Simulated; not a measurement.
# Quasiparticle gap of PtSe2/PtSe2 (1T bilayer)

Wanted: the fundamental gap of PtSe2/PtSe2 (1T bilayer) with a many-body correction, and what it costs.

Method: PBE, then G0W0 on it, plane waves, PAW.

## 1. Starting point

The cell holds 6 atoms: 2 Pt and 4 Se. Its edges and angles: a = 3.750 Å, b = 3.750 Å, c = 43.900 Å, α = 90.0°, β = 90.0°, γ = 120.0°. It derives from Pt1Se2. Regions: layer 1 (PtSe2), 3 atoms (1 Pt and 2 Se); layer 2 (PtSe2), 3 atoms (1 Pt and 2 Se). Vacuum lies along c.

The start is a generated structure, not a measured one. At the settings of the band run the largest force is still 0.09 eV/Å. Spin-orbit coupling is left out unless a step names it. The Coulomb interaction is cut off across the vacuum.

## 2. Relaxation

Gaps follow bond lengths, so the structure is brought to rest first.

This step: DFT, PBE-D3(BJ), plane waves, PAW; PAW set soft_1.

Input file input.yaml:

```yaml
crystal:
  lattice:
    - [3.75, 0.0, 0.0]
    - [-1.875, 3.2475952642, 0.0]
    - [0.0, 0.0, 43.9]
  atoms:
    - { symbol: Pt, position: [0.0, 0.0, 0.4348519362] }
    - { symbol: Se, position: [0.3333333333, 0.6666666667, 0.4646924829] }
    - { symbol: Se, position: [0.6666666667, 0.3333333333, 0.4050113895] }
    - { symbol: Pt, position: [0.6666666667, 0.3333333333, 0.5651480638] }
    - { symbol: Se, position: [0.0, 0.0, 0.5949886105] }
    - { symbol: Se, position: [0.3333333333, 0.6666666667, 0.5353075171] }
  periodic: [true, true, false]
kpoints:
  mp_grid: { grid: [6, 6, 1] }
hamiltonian:
  xc: pbe
  dispersion: d3bj
  pseudopotentials: { kind: paw, paw: { folder: soft_1 } }
scf:
  occupations: { method: fermi_dirac, width: 0.02 }
relax:
  f_tol: 0.01
  max_steps: 100
  cell: {}
```

Command:

```console
$ dft run input.yaml --threads 3 --pin off --max-ram 92160MiB --backend cuda --events-out ev --progress --plain --runs-dir out --devices 1 --max-vram 13GiB
```

Numbers of over 12 decimals in the logs are rounded to 6 here.

The program printed:

```text
GPUs: using 1 of 1 available (devices: 1).
Engine: dft, x86_64-unknown-linux-gnu
Pseudopotentials: kind: paw
Pseudopotential: Pt, paw, valence charge 18, recommended cutoff 420 eV (normal), soft_1/Pt.paw
Pseudopotential: Se, paw, valence charge 16, recommended cutoff 420 eV (normal), soft_1/Se.paw
Functional definition: PBE
  parameter kappa = 0.804
  parameter beta = 0.066725
  exchange = pbe_x(kappa = kappa, mu = beta*pi^2/3)
  correlation = pbe_c(beta = beta)
device memory: the entry about to start is reckoned to put 4.8 GiB on a device that reports 50.1 GiB free (of which the cap on the GPU budget leaves the run 13.0 GiB)
GPU FFT provider: cuFFT
GPU libraries: cuBLAS 13.8.2, cuFFT 12.4.0, cuSOLVER 12.3.4
Crystal: 6 atoms, lattice volume = 534.635 Å³
Basis set: ecut = 420 eV, 10527 PW (Γ), exchange–correlation on 54×54×600 points (8 copies of the dense FFT grid, shifted against one another)
Bands: 60, of which v1, the nominal top of the filled ones, is band 50 counted from 1 (49 counted from 0)
Symmetry: 12 space group operations
Space group: P-3m1 (ITA 164), of the structure as read, at distance tolerance 8.1e-5 Å
k-points: 7 of 36
Non-local potential: Pt, projectors of the file, l = 0: 3, l = 1: 2, l = 2: 2, l = 3: 1
Non-local potential: Se, projectors of the file, l = 0: 2, l = 1: 2, l = 2: 3, l = 3: 1
PAW form: soft (Blöchl's): semilocal exchange-correlation on the pseudo side does not see the compensation charge
PAW one-centre angular grid: Pt, 590 points (default); XC on 64 Gauss nodes
PAW one-centre angular grid: Se, 590 points (default); XC on 64 Gauss nodes
Initial density: superposition of atomic densities (neutral atoms: chi_scale 0, normalization atom)
Initial wavefunctions: pseudopotential atomic-orbital guess
GPU buffer pool allocated for 218700 grid points (all kernels)
GPU transforms: local potential and band sums: pruned to the plane-wave sphere, on 25×25×300
Functional: x = pbe(κ = 0.804, μ = 0.219515), c = pbe(β = 0.066725)
SCF iter   1: F=—  HF=-46931.603446 eV  |F-HF|=—  |Δ(HF+E_count)|=         —  Δρ=3.84e-2  dr2=8.71e0  ethr=3.10e-3  ⟨swp⟩=13.0  Hψ=2141  notcnv=0
preconditioner: auto → Resta (q_TF=auto, 2.063 Å⁻¹)  ε∞=2.3  [insulator: Δε(μ)=1.040 eV  Ē_g=9.332 eV  σ=0.020 eV  W_gap=1.00  n_scr=94 (ndim 8)  ℏωp=10.7 eV  f_vac=0.730  D(μ)=0.00/eV (n_scr^D=0)  ε∞_Penn≈2.3  vacuum switching on, ρ_ref=6.3e-3 e/Å³]
SCF iter   2: F=—  HF=-46931.035287 eV  |F-HF|=—  |Δ(HF+E_count)|=   5.68e-1  Δρ=2.22e-2  dr2=5.28e0  ethr=3.10e-3  ⟨swp⟩=4.0  Hψ=1035  notcnv=0  defer=38
SCF iter   3: F=—  HF=-46930.088879 eV  |F-HF|=—  |Δ(HF+E_count)|=   9.46e-1  Δρ=9.01e-3  dr2=2.18e-1  ethr=3.10e-3  ⟨swp⟩=3.0  Hψ=770  notcnv=0  defer=26
SCF iter   4: F=—  HF=-46930.169607 eV  |F-HF|=—  |Δ(HF+E_count)|=   8.07e-2  Δρ=5.31e-3  dr2=1.56e0  ethr=2.18e-4  ⟨swp⟩=5.3  Hψ=892  notcnv=0  defer=30
SCF iter   5: F=—  HF=-46930.046141 eV  |F-HF|=—  |Δ(HF+E_count)|=   1.23e-1  Δρ=6.98e-4  dr2=2.34e-3  ethr=2.18e-4  ⟨swp⟩=4.6  Hψ=732  notcnv=0  defer=30
SCF iter   6: F=—  HF=-46930.044967 eV  |F-HF|=—  |Δ(HF+E_count)|=   1.17e-3  Δρ=2.61e-4  dr2=2.78e-4  ethr=2.34e-6  ⟨swp⟩=4.1  Hψ=1064  notcnv=0  defer=30
SCF iter   7: F=—  HF=-46930.045293 eV  |F-HF|=—  |Δ(HF+E_count)|=   3.26e-4  Δρ=6.07e-5  dr2=3.77e-5  ethr=2.78e-7  ⟨swp⟩=3.3  Hψ=871  notcnv=0  defer=30
SCF iter   8: F=—  HF=-46930.045542 eV  |F-HF|=—  |Δ(HF+E_count)|=   2.49e-4  Δρ=2.03e-5  dr2=2.55e-6  ethr=3.77e-8  ⟨swp⟩=3.0  Hψ=806  notcnv=0  defer=30
SCF iter   9: F=—  HF=-46930.045545 eV  |F-HF|=—  |Δ(HF+E_count)|=   3.52e-6  Δρ=6.28e-6  dr2=1.80e-7  ethr=2.55e-9  ⟨swp⟩=3.0  Hψ=857  notcnv=0  defer=30
SCF iter  10: F=-46930.045545 eV  HF=-46930.045545 eV  |F-HF|=2.17e-8  |Δ(HF+E_count)|=   3.23e-7  Δρ=9.79e-7  dr2=5.09e-9  ethr=1.00e-10  ⟨swp⟩=7.0  Hψ=1891  notcnv=0
SCF 1 converged in 10 iterations: F = -46930.045545 eV  dr2 = 5.09e-9
  greatest PAW one-centre occupation: 1.000 electrons in one spin orbital (limit 2), on the Pt atom at site 3 (counted from 0), in its partial waves of l = 0
relax step   1: F+E_penalty+E_count = -46930.04554545 eV  Δ(F+E_penalty+E_count) = +0.000e0 eV  max|allowed force component| = 4.496e-1 eV/Å  Δτ_max = 0.0000 Å  P = -2.081 N/m  Ω = 534.635 Å³  fix = [c, alpha, beta]  reactions: c -0.000 N/m  (10 SCF iters, dr2 threshold 1.00e-7 eV, accepted)
[...]
relax step   2: F+E_penalty+E_count = -46930.10276123 eV  Δ(F+E_penalty+E_count) = -5.722e-2 eV  max|allowed force component| = 3.464e-1 eV/Å  Δτ_max = 0.1995 Å  P = +0.582 N/m  Ω = 531.007 Å³  energy of the carried Pulay correction = +2.189e-4 eV  fix = [c, alpha, beta]  reactions: c +0.000 N/m  (9 SCF iters, dr2 threshold 6.00e-7 eV, accepted)
[...]
relax step   3: F+E_penalty+E_count = -46930.12352344 eV  Δ(F+E_penalty+E_count) = -2.076e-2 eV  max|allowed force component| = 5.436e-2 eV/Å  Δτ_max = 0.0957 Å  P = -1.441 N/m  Ω = 529.985 Å³  energy of the carried Pulay correction = +2.807e-4 eV  fix = [c, alpha, beta]  reactions: c -0.000 N/m  (8 SCF iters, dr2 threshold 6.00e-7 eV, accepted)
[...]
relax step   4: F+E_penalty+E_count = -46930.12800804 eV  Δ(F+E_penalty+E_count) = -4.485e-3 eV  max|allowed force component| = 1.419e-2 eV/Å  Δτ_max = 0.0023 Å  P = -0.685 N/m  Ω = 526.970 Å³  energy of the carried Pulay correction = +4.641e-4 eV  fix = [c, alpha, beta]  reactions: c -0.000 N/m  (6 SCF iters, dr2 threshold 6.00e-7 eV, accepted)
[...]
relax step   5: F+E_penalty+E_count = -46930.12990651 eV  Δ(F+E_penalty+E_count) = -1.898e-3 eV  max|allowed force component| = 5.905e-3 eV/Å  Δτ_max = 0.0127 Å  P = +0.014 N/m  Ω = 523.318 Å³  energy of the carried Pulay correction = +6.876e-4 eV  fix = [c, alpha, beta]  reactions: c +0.000 N/m  (6 SCF iters, dr2 threshold 3.49e-7 eV, accepted)
[...]
relax step   6: F+E_penalty+E_count = -46930.12920027 eV  Δ(F+E_penalty+E_count) = +7.062e-4 eV  max|allowed force component| = 6.062e-3 eV/Å  Δτ_max = 0.0000 Å  P = +0.016 N/m  Ω = 523.318 Å³  fix = [c, alpha, beta]  reactions: c +0.000 N/m  stress off target by 1.59e-2 N/m on what of the cell is left free  SCF on the basis re-selected at this cell (its energy is not comparable with the rows above)  (9 SCF iters)
basis re-selected at this cell: Δ(F+E_penalty+E_count) = +7.062e-4 eV, ΔP = +0.002 N/m vs the last step (what re-selecting the basis moved, of the pressure what is left beyond the Pulay correction that the steps carried, after the strain that the cell walked since its last selection, with what the two solves' SCF thresholds leave and, on support functions, any second-order correction that the steps lacked; it is no measure of the basis error at this ecutwfc). The dense FFT grid was sized anew with the basis: this SCF ran on 25×25×300 points, the steps before it on 27×27×300, so part of this shift can come from that change (see relax.cell in the input reference). [rest of the remark cut]
SCF converged after 9 iterations
Free energy (F): -46930.129200 eV
Harris-Foulkes:  -46930.129200 eV  (|F-HF|=2.91e-10)
Internal energy: -46930.129200 eV  (E = F + TS)
E sigma→0 (E₀):  -46930.129200 eV
Fermi energy:    -4.734989 eV
--- Per-component energies (eV) ---
  E_band       = -3696.293912
  E_kinetic    = 1633.508388
  E_local      = -561917.591367  (includes V_loc(G=0)·N_el)
  E_nonlocal   = -1008.935114
  E_hartree    = 279945.143270
  E_xc         = -804.567188
  E_vxc        = -903.575976  (∫ρ·V_xc dr)
  E_paw        = -27488.908595  (= ΣΔE_a)
  E_vpaw       = -1389.987372  (= ΣTr[D̂ρ^β])
  E_aug_tail   = 0.000786  (compensation charges beyond the density's cutoff)
  E_ewald      = 262713.268504
  E_disp       = -2.047885  (pairwise vdW)
  E_smearing   = -0.000000  (= −TS)
  E_closure    = 0.000000  (closes the sum)
  Σ components = -46930.129200   (vs F -46930.129200, Δ=0.00e0)
--- Forces (eV/Å), atoms counted from 1 ---
  atom   1  Pt     0.00000000    -0.00000000    -0.00606210
  atom   2  Se     0.00000000    -0.00000000     0.00556057
  atom   3  Se     0.00000000     0.00000000    -0.00011341
  atom   4  Pt     0.00000000     0.00000000     0.00606210
  atom   5  Se     0.00000000    -0.00000000     0.00011341
  atom   6  Se     0.00000000     0.00000000    -0.00556057
  max |Σ_I F_I| component: 2.31e-18 eV/Å
--- 2D stress c σ (N/m, compression-positive) ---
        0.015943       0.000000       0.000000
        0.000000       0.015943      -0.000000
        0.000000      -0.000000       0.000000
  P = ½ c Tr σ = 0.0159 N/m
--- Band table (eV; the first three rows and the last of 7) ---
  k-point 0: bands = [... 46 lower, -5.7246, -5.7246, -5.6523, -5.6523, -2.7716, -2.7716, -2.6578, -2.6578, ... 6 higher]
  k-point 1: bands = [... 46 lower, -5.8766, -5.7882, -5.7206, -5.3323, -4.1346, -3.9059, -3.0936, -2.9770, ... 6 higher]
  k-point 2: bands = [... 46 lower, -6.5458, -6.4918, -6.4704, -6.0692, -4.0880, -3.5744, -3.1566, -3.0186, ... 6 higher]
  k-point 6: bands = [... 46 lower, -6.8706, -6.6562, -6.6562, -6.4394, -4.0799, -3.9106, -3.9106, -3.6650, ... 6 higher]
  ° read free of the cell's end (the report's vacuum.weakly_bound_levels)
--- Relaxed structure (5 steps of the walk, 5 accepted, 1 SCFs on fresh bases) ---
  F+E_penalty+E_count = -46930.12920027 eV   max|allowed force component| = 6.062e-3 eV/Å   (the final SCF, on the basis selected at the relaxed cell)
  cell:  # Å, volume = 523.3180 Å³
    - [3.710097, 0, 0]
    - [-1.855048, 3.213038, 0]
    - [0, 0, 43.9]
  atoms:
    - { symbol: Pt, position: [-9.251638655696468e-18, -2.6433253301989916e-18, 0.429568] }
    - { symbol: Se, position: [0.333333, 0.666667, 0.459603] }
    - { symbol: Se, position: [0.666667, 0.333333, 0.399441] }
    - { symbol: Pt, position: [0.666667, 0.333333, 0.570432] }
    - { symbol: Se, position: [9.753284811442163e-18, 2.786652803269193e-18, 0.600559] }
    - { symbol: Se, position: [0.333333, 0.666667, 0.540397] }
```

Wall time 21 s (1 × NVIDIA H100 80GB HBM3 (shared by 6 runs) with 3 threads of AMD EPYC 7R13 (Zen 3), shared host); peak memory 1.1 GiB; 22 s of CPU time.

The steps of the relaxation:

```
step  energy less that of the first step (eV)  largest force component (eV/Å)  volume (Å³)
   1                                   0.0000                          0.4496       534.64
   2                                  -0.0572                          0.3464       531.01
   3                                  -0.0780                          0.0544       529.99
   4                                  -0.0825                          0.0142       526.97
   5                                  -0.0844                          0.0059       523.32
  6*                                  -0.0837                          0.0061       523.32
```

Relaxation steps marked * repeat the geometry before them on a plane-wave basis chosen anew for their cell, so energy and pressure can jump there.

The run keeps the 12 symmetry operations that it works with, so distortions that break them were not tested.

```
cell as run  before  after  change
      a (Å)   3.750  3.710  -1.1 %
      b (Å)   3.750  3.710  -1.1 %
```

The atoms that moved most (Å, along periodic axes as changes of fractional coordinates times the final cell, across vacuum about the mean position):

```
atom     dx     dy      dz  length
 Se3  0.000  0.000  -0.245   0.245
 Se5  0.000  0.000   0.245   0.245
 Pt4  0.000  0.000   0.232   0.232
 Pt1  0.000  0.000  -0.232   0.232
 Se2  0.000  0.000  -0.223   0.223
 Se6  0.000  0.000   0.223   0.223
```

The relaxed structure:

```xyz
6
Lattice="3.7101 0.0000 0.0000 -1.8550 3.2130 0.0000 0.0000 0.0000 43.9000" Properties=species:S:1:pos:R:3
Pt    0.0000    0.0000   18.8580
Se    0.0000    2.1420   20.1766
Se    1.8550    1.0710   17.5355
Pt    1.8550    1.0710   25.0420
Se    0.0000    0.0000   26.3645
Se    0.0000    2.1420   23.7234
```

## 3. Bands along the symmetry lines

Levels along a band path, at the cheap level, show where the edges lie and whether the meshes to come will hold them.

This step: DFT, PBE, plane waves, PAW; PAW set soft_1.

The cell differs from the one that the last finished run ended in (c 43.900 → 40.900 Å).

Input file input.yaml:

```yaml
crystal:
  lattice:
    - [3.7100968626, 0.0, 0.0]
    - [-1.8550484313, 3.2130381335, 0.0]
    - [0.0, 0.0, 40.9]
  atoms:
    - { symbol: Pt, position: [0.0, 0.0, 0.4244018196] }
    - { symbol: Se, position: [0.3333333333, 0.6666666667, 0.4566401217] }
    - { symbol: Se, position: [0.6666666667, 0.3333333333, 0.3920649557] }
    - { symbol: Pt, position: [0.6666666667, 0.3333333333, 0.5755981804] }
    - { symbol: Se, position: [0.0, 0.0, 0.6079350443] }
    - { symbol: Se, position: [0.3333333333, 0.6666666667, 0.5433598783] }
  periodic: [true, true, false]
kpoints:
  mp_grid: { grid: [6, 6, 1] }
  band_path:
    path:
      - [0, 0, 0]
      - [0.5, 0, 0]
      - [0.3333333333333, 0.3333333333333, 0]
      - [0, 0, 0]
    npoints: 10
hamiltonian:
  xc: pbe
  pseudopotentials: { kind: paw, paw: { folder: soft_1 } }
scf:
  occupations: { method: fermi_dirac, width: 0.02 }
  n_extra_bands: 6
output:
  eigenvalues: true
  forces: true
  stress: true
  write_density: true
  write_potential: true
  elf: true
  volumetric_format: npy
```

The program printed:

```text
[...]
GPUs: using 1 of 1 available (devices: 1).
[...]
GPU FFT provider: cuFFT
GPU libraries: cuBLAS 13.8.2, cuFFT 12.4.0, cuSOLVER 12.3.4
Crystal: 6 atoms, lattice volume = 487.556 Å³
Basis set: ecut = 420 eV, 9557 PW (Γ), exchange–correlation on 50×50×576 points (8 copies of the dense FFT grid, shifted against one another)
Bands: 56, of which v1, the nominal top of the filled ones, is band 50 counted from 1 (49 counted from 0)
Symmetry: 12 space group operations
[...]
k-points: 7 of 36
[...]
GPU buffer pool allocated for 180000 grid points (all kernels)
[...]
SCF iter   1: F=—  HF=-46929.692144 eV  |F-HF|=—  |Δ(HF+E_count)|=         —  Δρ=4.07e-2  dr2=8.87e0  ethr=3.10e-3  ⟨swp⟩=12.1  Hψ=1965  notcnv=0
[...]
SCF iter  11: F=-46928.081286 eV  HF=-46928.081286 eV  |F-HF|=3.99e-9  |Δ(HF+E_count)|=   4.18e-8  Δρ=9.18e-7  dr2=1.32e-8  ethr=1.00e-10  ⟨swp⟩=25.4  Hψ=3966  notcnv=0
SCF 1 converged in 11 iterations: F = -46928.081286 eV  dr2 = 1.32e-8
[...]
NSCF: frozen V_eff on 31 k-points
SCF converged after 11 iterations
Free energy (F): -46928.081286 eV
[...]
Internal energy: -46928.081286 eV  (E = F + TS)
E sigma→0 (E₀):  -46928.081286 eV
Fermi energy:    -4.735013 eV
[...]
--- Forces (eV/Å), atoms counted from 1 ---
  atom   1  Pt    -0.00000000    -0.00000000    -0.06279539
  atom   2  Se    -0.00000000    -0.00000000    -0.01832503
  atom   3  Se    -0.00000000     0.00000000    -0.09025635
  atom   4  Pt     0.00000000     0.00000000     0.06279539
  atom   5  Se     0.00000000    -0.00000000     0.09025635
  atom   6  Se     0.00000000     0.00000000     0.01832503
  max |Σ_I F_I| component: 2.31e-18 eV/Å
--- 2D stress c σ (N/m, compression-positive) ---
        2.866284       0.000000       0.000000
        0.000000       2.866284       0.000000
        0.000000       0.000000       0.000000
  P = ½ c Tr σ = 2.8663 N/m
--- Band table (eV; the first three rows and the last of 7) ---
  k-point 0: bands = [... 46 lower, -5.7246, -5.7246, -5.6523, -5.6523, -2.7716, -2.7716, -2.6579, -2.6579, ... 2 higher]
  k-point 1: bands = [... 46 lower, -5.8766, -5.7882, -5.7206, -5.3324, -4.1346, -3.9059, -3.0936, -2.9770, ... 2 higher]
  k-point 2: bands = [... 46 lower, -6.5458, -6.4918, -6.4704, -6.0693, -4.0880, -3.5744, -3.1567, -3.0186, ... 2 higher]
  k-point 6: bands = [... 46 lower, -6.8707, -6.6563, -6.6563, -6.4395, -4.0799, -3.9106, -3.9106, -3.6650, ... 2 higher]
```

Elapsed: 15 s, on 1 × NVIDIA H100 80GB HBM3 (shared by 6 runs) with 3 threads; peak memory 1.1 GiB; 11 s of CPU time.

Reading the cycles: dr2 is the Hartree energy of the density residual (eV), the measure of convergence; HF is the Harris–Foulkes estimate of the energy, which meets the free energy F at convergence.

This step gave:

- filled bands: 50
- gap: 0.8369 eV
- valence top at: k = (0.100, 0.100, 0.000)
- conduction bottom at: k = (0.250, 0.000, 0.000)
- least direct gap: 1.022 eV
- cell height: 40.9 Å
- thickness between outer atoms: 8.829 Å
- ionisation potential (top face): 5.304 eV
- electron affinity (top face): 4.467 eV

The gap is indirect, with the least direct gap 0.19 eV higher.

Electronic bands along the path, in eV, zero at the top of the highest nominally filled band:

```
  point  band 47  band 48  band 49  band 50  band 51  band 52  band 53  band 54
      Γ    -0.42    -0.42    -0.35    -0.35     2.53     2.53     2.65     2.65
halfway    -0.80    -0.76    -0.70    -0.34     0.84     1.32     2.11     2.24
      M    -2.21    -2.15    -2.01    -1.62     1.89     2.23     2.25     2.40
halfway    -1.81    -1.49    -1.41    -1.23     1.43     1.63     1.76     2.04
      K    -1.57    -1.35    -1.35    -1.14     1.22     1.39     1.39     1.64
halfway    -1.21    -0.97    -0.59    -0.21     1.23     1.34     1.47     1.74
      Γ    -0.42    -0.42    -0.35    -0.35     2.53     2.53     2.65     2.65
```

Electrostatic potential energy in the ca plane at fractional y = 0.000, with atoms of Pt and Se within 0.2 Å of it. With pseudopotentials it is smooth inside the atoms' cores, unlike the true potential.

Ten even steps from '0' (-44 eV) to '9' (0 eV), each cell a mean:
```
99999999999999999999971000179999999999999864
99999999999999999999985101589999999999999985
99999999999999999999988666889999999999998888
99999999999999999998888888888899999988888888
99999999999999999998778999877899999987777778
99999999999999999998888999888899999988887788
99999999999999999999888878888999999998888888
99999999999999999999986323789999999999999986
99999999999999999999982000289999999999999974
99999999999999999999970000079999999999999865
```
Columns run along c (16.0 Å, from fractional 0.21 to 0.60 of the cell; values clipped at the 3rd and 97th percentile), rows up along a (3.7 Å). Atoms in or near the plane, at fractional coordinates: Pt at (0.42, 0.00).

Valence density in the ca plane at fractional y = 0.000, with atoms of Pt and Se within 0.2 Å of it. It is the smooth field of the valence electrons, not physical close to the nuclei.

Ten steps, logarithmic in the rise over the least value, from '0' (0 e/Å³) to '9' (11 e/Å³), each cell a mean:
```
00000000000000000001137999631000000000001236
00000000000000000001135777431100000001111234
00000000000000000011223444322110000112222233
00000000000000000012222222222210000122333332
00000000000000000012332222233210000123333432
00000000000000000012232222232210000123333332
00000000000000000011223333322110000112222333
00000000000000000001224565422100000011112233
00000000000000000001136898631100000000011235
00000000000000000000247999731000000000001236
```
Columns run along c (16.0 Å, from fractional 0.21 to 0.60 of the cell), rows up along a (3.7 Å). Atoms in or near the plane, at fractional coordinates: Pt at (0.42, 0.00).

(Part 1 of 2 ends here.)

[Paths, hosts, dates, memory and timing lines, banners, echoed tables and standing remarks are left out of the program output.]

[Logs are printed without paths, hosts, clocks, repeated set-up lines and the standing remarks that a program may print on its own settings, such as how far it seeks lower states.]

[Runs of the session that timed out or met a known fault of the program may be left out.]

[Cells called generated may have been cut or substituted from an entry of the Crystallography Open Database or the Materials Project.]

[Hosts, paths, dates, database ids (printed as entryN), source tags and the programs' standing remarks are cut or masked in the printed files.]
